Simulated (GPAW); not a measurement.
# Ballistic transport through a W chain with one Ti atom in line, from relaxation to T(E)

Aim: the conductance of a W chain with one Ti atom in line after relaxation, and whether geometry, basis or functional moves it most.

Main program and level: GPAW 26.7.0; GPAW LCAO, PAW setups; relaxation of the junction within the symmetry of its start, lead ends held, in the first sound run; inputs show where later runs differ.

Report form: the programs' logs are mostly left out.

**1. Set-up**

The cell holds 17 atoms: 16 W and 1 Ti. Its edges and angles: a = 9.000 Å, b = 9.000 Å, c = 38.152 Å, α = 90.0°, β = 90.0°, γ = 90.0°. Regions: left lead, 8 atoms (8 W); channel, 1 atom (1 Ti); right lead, 8 atoms (8 W). Vacuum lies along a and b. The structure is stacked along c, and the current runs across the ab planes.

**2. Relaxing the atoms**

Transmission follows bond lengths closely, so the atoms between the held lead ends are relaxed first, within whatever symmetry the start has.

Input file run.py:

```python
import json
from ase import Atoms
from ase.constraints import FixAtoms
from ase.optimize import BFGS
from gpaw import GPAW, FermiDirac

device = Atoms(
    ['W', 'W', 'W', 'W', 'W', 'W', 'W', 'W', 'Ti', 'W', 'W', 'W', 'W', 'W', 'W', 'W', 'W'],
    positions=[
        [4.50000, 4.50000, 1.12500],
        [4.50000, 4.50000, 3.37500],
        [4.50000, 4.50000, 5.62500],
        [4.50000, 4.50000, 7.87500],
        [4.50000, 4.50000, 10.12500],
        [4.50000, 4.50000, 12.37500],
        [4.50000, 4.50000, 14.62500],
        [4.50000, 4.50000, 16.87500],
        [4.50000, 4.50000, 19.07620],
        [4.50000, 4.50000, 21.27740],
        [4.50000, 4.50000, 23.52740],
        [4.50000, 4.50000, 25.77740],
        [4.50000, 4.50000, 28.02740],
        [4.50000, 4.50000, 30.27740],
        [4.50000, 4.50000, 32.52740],
        [4.50000, 4.50000, 34.77740],
        [4.50000, 4.50000, 37.02740]],
    cell=[[9.0, 0.0, 0.0], [0.0, 9.0, 0.0], [0.0, 0.0, 38.1524]],
    pbc=True)

device.set_constraint(FixAtoms([0, 1, 2, 3, 4, 5, 6, 10, 11, 12, 13, 14, 15, 16]))
device.calc = GPAW(mode='lcao', basis='dzp', xc='PBE', h=0.18,
                   kpts={'size': (1, 1, 2), 'gamma': True},
                   symmetry={'tolerance': 1e-3, 'extra_ids': [1, 1, 1, 1, 1, 1, 1, 0, 0, 0, 1, 1, 1, 1, 1, 1, 1]},
                   occupations=FermiDirac(0.1), maxiter=250,
                   mixer=dict(beta=0.1, nmaxold=8, weight=100.0),
                   convergence=dict(density=0.0001), txt='relax.txt')
path = []
opt = BFGS(device, maxstep=0.15)
opt.attach(lambda: path.append((device.get_potential_energy(), device.positions.tolist(), device.get_forces().tolist())))
relaxed = bool(opt.run(fmax=0.05, steps=50))
json.dump(dict(relaxed=relaxed, path=path, positions=device.positions.tolist(), moments=device.get_magnetic_moments().tolist(),
               forces=device.get_forces(apply_constraint=False).tolist()), open('result.json', 'w'))
```

Run with:

```console
OMP_NUM_THREADS=1 OPENBLAS_NUM_THREADS=1 python run.py
```

Run time: 5.9 min. Hardware: 1 thread of Arm Neoverse V2, shared host; peak memory 2 GiB.

Relaxation path:

```
step  energy less that of the first step (eV)  largest force (eV/Å)
   1                                   0.0000                0.6100
   2                                  -0.0098                0.4011
   3                                  -0.0183                0.0122
```

The atoms that moved most (Å):

```
atom     dx     dy      dz  length
 W10  0.000  0.000   0.025   0.025
  W8  0.000  0.000  -0.025   0.025
```

The relaxation lowered the energy of the cell by 0.0183 eV (energies extrapolated to zero smearing; the optimiser's log prints free energies). The largest force left on a free atom is 0.012 eV/Å.

**3. GPAW, dzp**

The script solves lead and junction separately, takes H and S in the orbital basis, and joins semi-infinite leads through their self-energies; the dzp basis is the working standard.

This step: GPAW LCAO, PAW setups; Landauer transmission from Green's functions with principal layers (ASE), zero bias (GPAW 26.7.0).

Input file run.py:

```python
import json
import numpy as np
from ase import Atoms
from ase.transport.calculators import TransportCalculator
from gpaw import GPAW, FermiDirac
from gpaw.lcao.tools import get_lcao_hamiltonian
from scipy.linalg import eigh

# The junction with lead layers at both ends, along the third cell vector
device = Atoms(
    ['W', 'W', 'W', 'W', 'W', 'W', 'W', 'W', 'Ti', 'W', 'W', 'W', 'W', 'W', 'W', 'W', 'W'],
    positions=[
        [4.50000, 4.50000, 1.12500],
        [4.50000, 4.50000, 3.37500],
        [4.50000, 4.50000, 5.62500],
        [4.50000, 4.50000, 7.87500],
        [4.50000, 4.50000, 10.12500],
        [4.50000, 4.50000, 12.37500],
        [4.50000, 4.50000, 14.62500],
        [4.50000, 4.50000, 16.84955],
        [4.50000, 4.50000, 19.07620],
        [4.50000, 4.50000, 21.30285],
        [4.50000, 4.50000, 23.52740],
        [4.50000, 4.50000, 25.77740],
        [4.50000, 4.50000, 28.02740],
        [4.50000, 4.50000, 30.27740],
        [4.50000, 4.50000, 32.52740],
        [4.50000, 4.50000, 34.77740],
        [4.50000, 4.50000, 37.02740]],
    cell=[[9.0, 0.0, 0.0], [0.0, 9.0, 0.0], [0.0, 0.0, 38.1524]],
    pbc=True)

# One principal layer of the lead: the first 5 atoms of the device
lead = Atoms(
    ['W', 'W', 'W', 'W', 'W'],
    positions=[
        [4.50000, 4.50000, 1.12500],
        [4.50000, 4.50000, 3.37500],
        [4.50000, 4.50000, 5.62500],
        [4.50000, 4.50000, 7.87500],
        [4.50000, 4.50000, 10.12500]],
    cell=[[9.0, 0.0, 0.0], [0.0, 9.0, 0.0], [0.0, 0.0, 11.25]],
    pbc=True)

settings = dict(mode='lcao', basis='dzp', xc='PBE', h=0.2,
                occupations=FermiDirac(0.1), maxiter=250,
                mixer=dict(beta=0.1, nmaxold=8, weight=100.0),
                convergence=dict(density=0.0001))
energies = np.arange(-2, 2 + 1e-9, 0.025)
eta = 0.0001
n1, n2 = 1, 1
# k and -k transmit alike, so half of the mesh across the current serves
mesh = [(i, j) for i in range(n1) for j in range(n2) if (i, j) <= (-i % n1, -j % n2)]
weights = np.array([1 if (i, j) == (-i % n1, -j % n2) else 2 for i, j in mesh]) / (n1 * n2)


def ground_state(atoms, size, txt):
    atoms.calc = GPAW(kpts={'size': size, 'gamma': True}, symmetry={'tolerance': 1e-3}, txt=txt, **settings)
    atoms.get_potential_energy()
    return atoms.calc.get_fermi_level()


def blocks(atoms, fermi, points, nz, cells):
    """H - E_F S and S between cell 0 and the cells above it, at each point across the current."""
    kz = np.arange(nz) / nz
    calc = atoms.calc.fixed_density(kpts=[(*k, z) for k in points for z in kz], symmetry='off', txt=None)
    H, S = get_lcao_hamiltonian(calc)
    H = (H - fermi * S).reshape(len(H), len(points), nz, *S.shape[1:])
    S = S.reshape(H.shape[1:])
    phases = [np.exp(-2j * np.pi * kz * R) / nz for R in cells]
    return [(np.einsum('skzij,z->ksij', H, p), np.einsum('kzij,z->kij', S, p)) for p in phases]


def pair(a, b):
    return np.block([[a, b], [b.T.conj(), a]])


def count_channels(h, s, cells, nk=240):
    """Half the number of times that the lead's bands cross each energy, unfolded to its shortest repeat."""
    b = len(h) // cells
    bands = []
    for k in (np.arange(nk + 1) + 0.5) / nk:
        hk, sk = h[:b, :b].copy(), s[:b, :b].copy()
        for R in range(1, cells):
            phase, block = np.exp(2j * np.pi * k * R), slice(R * b, (R + 1) * b)
            hk += h[:b, block] * phase + (h[:b, block] * phase).T.conj()
            sk += s[:b, block] * phase + (s[:b, block] * phase).T.conj()
        w, u = eigh(sk)
        x = u[:, w > 1e-5] / w[w > 1e-5]**0.5  # drop near-dependent combinations
        bands.append(np.r_[eigh(x.T.conj() @ hk @ x, eigvals_only=True), [1e9] * (w <= 1e-5).sum()])
    below = np.array(bands)[:, :, None] < energies
    return (below[1:] != below[:-1]).sum((0, 1)) / 2


fermi_lead = ground_state(lead, (1, 1, 10), 'lead.txt')
fermi_device = ground_state(device, (1, 1, 2), 'device.txt')
T, channels, eigen, tail, misfit, shifts = [], [], [], 0.0, 0.0, []
for first in range(0, len(mesh), 384):
    points = [(i / n1, j / n2) for i, j in mesh[first:first + 384]]
    (H0k, S0k), (H1k, S1k), (H2k, _) = blocks(lead, fermi_lead, points, 5, range(3))
    [(Hk, Sk)] = blocks(device, fermi_device, points, 2, [0])
    tail = max(tail, abs(H2k).max())
    for H0, S0, H1, S1, H, S in zip(H0k, S0k, H1k, S1k, Hk, Sk):
        n = len(S0)
        # Shift the lead onto the potential of the device's first layer
        shift = ((H[:, 0, 0] - H0[:, 0, 0]) / S0[0, 0]).real.mean()
        shifts.append(shift)
        misfit = max(misfit, abs(H[:, :n, :n] - H0 - shift * S0).max())
        Tk, Ck, Ek = [], [], []
        for s in range(len(H)):
            t = s % len(H0)  # a lead without moments serves both spins
            h1, s1 = pair(H0[t] + shift * S0, H1[t] + shift * S1), pair(S0, S1)
            leads = dict(h1=h1, s1=s1, energies=energies, eta=eta, eta1=eta, eta2=eta)
            calc = TransportCalculator(h=H[s], s=S, eigenchannels=3, **leads)
            Tk.append(calc.get_transmission())
            Ek.append(np.sort(calc.eigenchannels_ne, axis=0)[::-1])
            Ck.append(count_channels(h1, s1, 10))
        T.append(Tk)
        channels.append(Ck)
        eigen.append(Ek)
T, channels = np.array(T), np.array(channels)
mean, open_channels = np.einsum('kse,k->se', T, weights), np.einsum('kse,k->se', channels, weights)

print(f'basis functions: device {len(S)}, principal layer {n}')
print(f'Fermi level: lead {fermi_lead:.4f} eV, device {fermi_device:.4f} eV; lead shifted by {np.mean(shifts):.4f} eV')
print(f'largest coupling past the next layer {tail:.2e} eV, largest misfit of the first layer {misfit:.3f} eV')
print('  E-E_F (eV)   ' + 'T (one spin)  channels')
for e, t, c in zip(energies, mean.T, open_channels.T):
    print(f'{e:10.3f}  ', *[f'{x:11.4e}' for x in t], *[f'{x:9.4f}' for x in c])

kT = 8.617333e-5 * 300
fine = np.linspace(energies[0], energies[-1], 4001)
both = np.exp(np.interp(fine, energies, np.log(np.maximum(mean.sum(0) * 2 / len(mean), 1e-30))))
fermi = lambda mu: 1 / (1 + np.exp(np.clip((fine - mu) / kT, -200, 200)))
slope = fermi(0) * (1 - fermi(0)) / kT
G = np.trapezoid(both * slope, fine) / 2
seebeck = -np.trapezoid(both * slope * fine, fine) / (2 * G * 300) * 1e6
print(f'conductance at 300 K: {G:.5g} G0 a cell; thermopower {seebeck:.4g} uV/K')
bias = [0.1, 0.2, 0.5, 1.0, 1.5, 2.0]
current = [38.74 * np.trapezoid(both * (fermi(V / 2) - fermi(-V / 2)), fine) for V in bias]
for V, I in zip(bias, current):
    print(f'current from the zero-bias T(E) at {V} V: {I:.5g} uA')
zero = abs(energies).argmin()
json.dump(dict(energies=energies.tolist(), T=mean.tolist(), channels=open_channels.tolist(), G=G, seebeck=seebeck,
               bias=bias, current=current, tail=tail, misfit=misfit, shift=np.mean(shifts), n_device=len(S), n_lead=n,
               fermi=[fermi_lead, fermi_device], energy=device.get_potential_energy(),
               moments=device.get_magnetic_moments().tolist(), mesh=mesh, weights=weights.tolist(),
               T_k=T[:, :, zero].tolist(), eigen=np.array(eigen[0]).tolist()), open('result.json', 'w'))
```

Run time: 3.8 min. Hardware: 1 thread; peak memory 1.5 GiB.

This step gave:

```yaml
conductance: 4.595 G₀
largest_coupling_past_the_next_principal_layer: 7.88e-6 eV
largest_misfit_of_the_first_principal_layer: 0.02891 eV
shift_that_aligns_the_lead: 0.006607 eV
basis_functions_of_the_junction: 493
basis_functions_of_a_principal_layer: 145
transmission_at_the_fermi_level_one_spin: 4.607
```

One spin. Transmission, zone mean against energy, zero at the Fermi level:

energy (eV), transmission, zone mean and a bar from the least value:
```
   -2.000       2.31 #####
   -1.800       2.49 ######
   -1.600       2.63 #######
   -1.400       2.75 ########
   -1.200       2.84 #########
   -1.000       2.95 ##########
   -0.800       3.07 ###########
   -0.600       3.50 ##############
   -0.400       3.86 #################
   -0.200       4.24 #####################
    0.000       4.61 ########################
    0.200       4.67 ########################
    0.400       4.69 ########################
    0.600       4.83 #########################
    0.800       5.11 ############################
    1.000       5.35 ##############################
    1.100       5.38 ##############################
    1.200       5.35 ##############################
    1.400       5.01 ###########################
    1.600       3.59 ###############
    1.800       2.94 ##########
    2.000       1.74
```

Not self-consistent under bias; the bias window is split evenly. The current through one cell, from the zero-bias transmission by bias:

```
bias (V)  current through one cell, from the zero-bias transmission (mA)
   0.100                                                          0.0356
   0.200                                                          0.0710
   0.500                                                           0.175
   1.000                                                           0.342
   1.500                                                           0.502
   2.000                                                           0.662
```

Table of transmission of the three most open eigenchannels by energy, zero at the Fermi level:

```
energy (eV)  channel 1  channel 2  channel 3
     -2.000      0.801      0.531      0.531
     -1.900      0.809      0.559      0.559
     -1.800      0.815      0.586      0.586
     -1.700      0.818      0.610      0.610
     -1.600      0.819      0.633      0.633
     -1.500      0.820      0.653      0.653
     -1.400      0.823      0.672      0.672
     -1.300      0.829      0.689      0.689
     -1.200      0.838      0.706      0.706
     -1.100      0.848      0.723      0.723
     -1.000      0.859      0.740      0.740
     -0.900      0.869      0.758      0.758
     -0.800      0.878      0.777      0.777
     -0.700      0.885      0.797      0.797
     -0.600      0.893      0.817      0.817
     -0.500      0.899      0.837      0.837
     -0.400      0.904      0.857      0.857
     -0.300      0.909      0.876      0.876
     -0.200      0.913      0.892      0.892
     -0.100      0.917      0.907      0.907
      0.000      0.921      0.919      0.919
      0.100      0.929      0.929      0.925
      0.200      0.936      0.936      0.929
      0.300      0.940      0.940      0.933
      0.400      0.943      0.943      0.938
      0.500      0.943      0.943      0.943
      0.600      0.948      0.942      0.942
      0.700      0.954      0.939      0.939
      0.800      0.959      0.934      0.934
      0.900      0.964      0.927      0.927
      1.000      0.968      0.917      0.917
      1.100      0.972      0.907      0.904
      1.200      0.976      0.923      0.920
      1.300      0.980      0.938      0.935
      1.400      0.983      0.946      0.943
      1.500      0.986      0.935      0.932
      1.600      0.988      0.909      0.905
      1.700      0.990      0.877      0.872
      1.800      0.992      0.724      0.613
      1.900      0.993      0.730     0.0125
      2.000      0.994      0.737     0.0130
```

Couplings past the next layer reach 7.9e-6 eV, small enough to drop; the matrix elements of the cell's first layer differ from the bulk lead's by up to 0.029 eV. That layer keeps its own values in the calculation, and only beyond it is the lead taken as perfect. The Fermi levels of lead and junction count from different zeros of potential, one for each periodic cell; with both set to zero, the small remaining shift is what aligns them. Without spin-orbit coupling, which is large for these atoms, channel counts and T are those of the scalar-relativistic bands. By hand: G = 4.595 × 77.48 μS = 356 μS, a resistance of 2.81 kΩ; at 0.1 V a linear junction would pass 35.6 μA, and the integral over the bias window gives 35.6 μA.

**4. Single-zeta polarised basis**

One radial function a shell plus polarisation makes the matrices smaller; the question is what that costs.

Edit run.py of step 3 so:

```diff
@@ -44,3 +44,3 @@
 
-settings = dict(mode='lcao', basis='dzp', xc='PBE', h=0.2,
+settings = dict(mode='lcao', basis='szp(dzp)', xc='PBE', h=0.2,
                 occupations=FermiDirac(0.1), maxiter=250,
```

The job ended after 1.9 min (1 thread; peak memory 1.4 GiB).

This step gave:

```yaml
conductance: 4.486 G₀
largest_misfit_of_the_first_principal_layer: 0.03543 eV
shift_that_aligns_the_lead: -0.006501 eV
basis_functions_of_the_junction: 272
basis_functions_of_a_principal_layer: 80
transmission_at_the_fermi_level_one_spin: 4.494
```

One spin. The transmission, zone mean by energy, zero at the Fermi level:

energy (eV), transmission, zone mean and a bar from the least value:
```
   -2.000       2.35 ######
   -1.900       2.43 #######
   -1.800       2.51 #######
   -1.700       2.57 ########
   -1.600       2.63 ########
   -1.500       2.68 #########
   -1.400       2.73 #########
   -1.300       2.79 ##########
   -1.200       2.84 ##########
   -1.100       2.90 ###########
   -1.000       2.95 ###########
   -0.900       3.01 ###########
   -0.800       3.07 ############
   -0.700       3.20 #############
   -0.600       3.43 ###############
   -0.500       3.62 ################
   -0.400       3.79 ##################
   -0.300       3.97 ###################
   -0.200       4.17 #####################
   -0.100       4.35 ######################
    0.000       4.49 ########################
    0.100       4.56 ########################
    0.200       4.58 ########################
    0.300       4.57 ########################
    0.400       4.57 ########################
    0.500       4.61 #########################
    0.600       4.70 #########################
    0.700       4.84 ##########################
    0.800       5.01 ############################
    0.900       5.16 #############################
    1.000       5.26 ##############################
    1.075       5.28 ##############################
    1.100       5.28 ##############################
    1.200       5.22 #############################
    1.300       5.01 ############################
    1.400       4.55 ########################
    1.500       3.86 ##################
    1.600       3.56 ################
    1.700       3.44 ###############
    1.800       2.86 ##########
    1.900       1.65 
    2.000       1.61
```

Not self-consistent under bias; the bias window is split evenly. Table of current through one cell, from the zero-bias transmission by bias:

```
bias (V)  current through one cell, from the zero-bias transmission (mA)
   0.100                                                          0.0347
   0.200                                                          0.0693
   0.500                                                           0.171
   1.000                                                           0.334
   1.500                                                           0.492
   2.000                                                           0.649
```

The transmission of the three most open eigenchannels by energy, zero at the Fermi level:

```
energy (eV)  channel 1  channel 2  channel 3
     -2.000      0.791      0.548      0.548
     -1.900      0.793      0.573      0.573
     -1.800      0.792      0.596      0.596
     -1.700      0.793      0.618      0.618
     -1.600      0.796      0.637      0.637
     -1.500      0.802      0.656      0.656
     -1.400      0.810      0.673      0.673
     -1.300      0.820      0.689      0.689
     -1.200      0.831      0.706      0.706
     -1.100      0.842      0.722      0.722
     -1.000      0.853      0.739      0.739
     -0.900      0.863      0.757      0.757
     -0.800      0.873      0.775      0.775
     -0.700      0.883      0.794      0.794
     -0.600      0.890      0.813      0.813
     -0.500      0.897      0.833      0.833
     -0.400      0.903      0.852      0.852
     -0.300      0.907      0.870      0.870
     -0.200      0.911      0.887      0.887
     -0.100      0.915      0.901      0.901
      0.000      0.918      0.914      0.914
      0.100      0.924      0.924      0.922
      0.200      0.931      0.931      0.926
      0.300      0.935      0.935      0.931
      0.400      0.936      0.936      0.936
      0.500      0.941      0.935      0.935
      0.600      0.947      0.931      0.931
      0.700      0.953      0.926      0.926
      0.800      0.958      0.917      0.917
      0.900      0.963      0.906      0.906
      1.000      0.968      0.889      0.889
      1.100      0.973      0.906      0.902
      1.200      0.977      0.930      0.927
      1.300      0.980      0.942      0.939
      1.400      0.983      0.947      0.944
      1.500      0.986      0.943      0.940
      1.600      0.988      0.921      0.917
      1.700      0.991      0.852      0.846
      1.800      0.992      0.688      0.593
      1.900      0.994      0.657     4.0e-5
      2.000      0.995      0.611     4.1e-5
```

The conductance, 4.49 G₀, lies 2.4 % below that of the dzp run.

[end of part 1 of 2]

[Logs are printed without paths, hosts, clocks, repeated set-up lines and the standing remarks that a program may print on its own settings, such as how far it seeks lower states.]

[Hosts, paths, dates, database ids (printed as entryN), source tags and the programs' standing remarks are cut or masked in the printed files.]
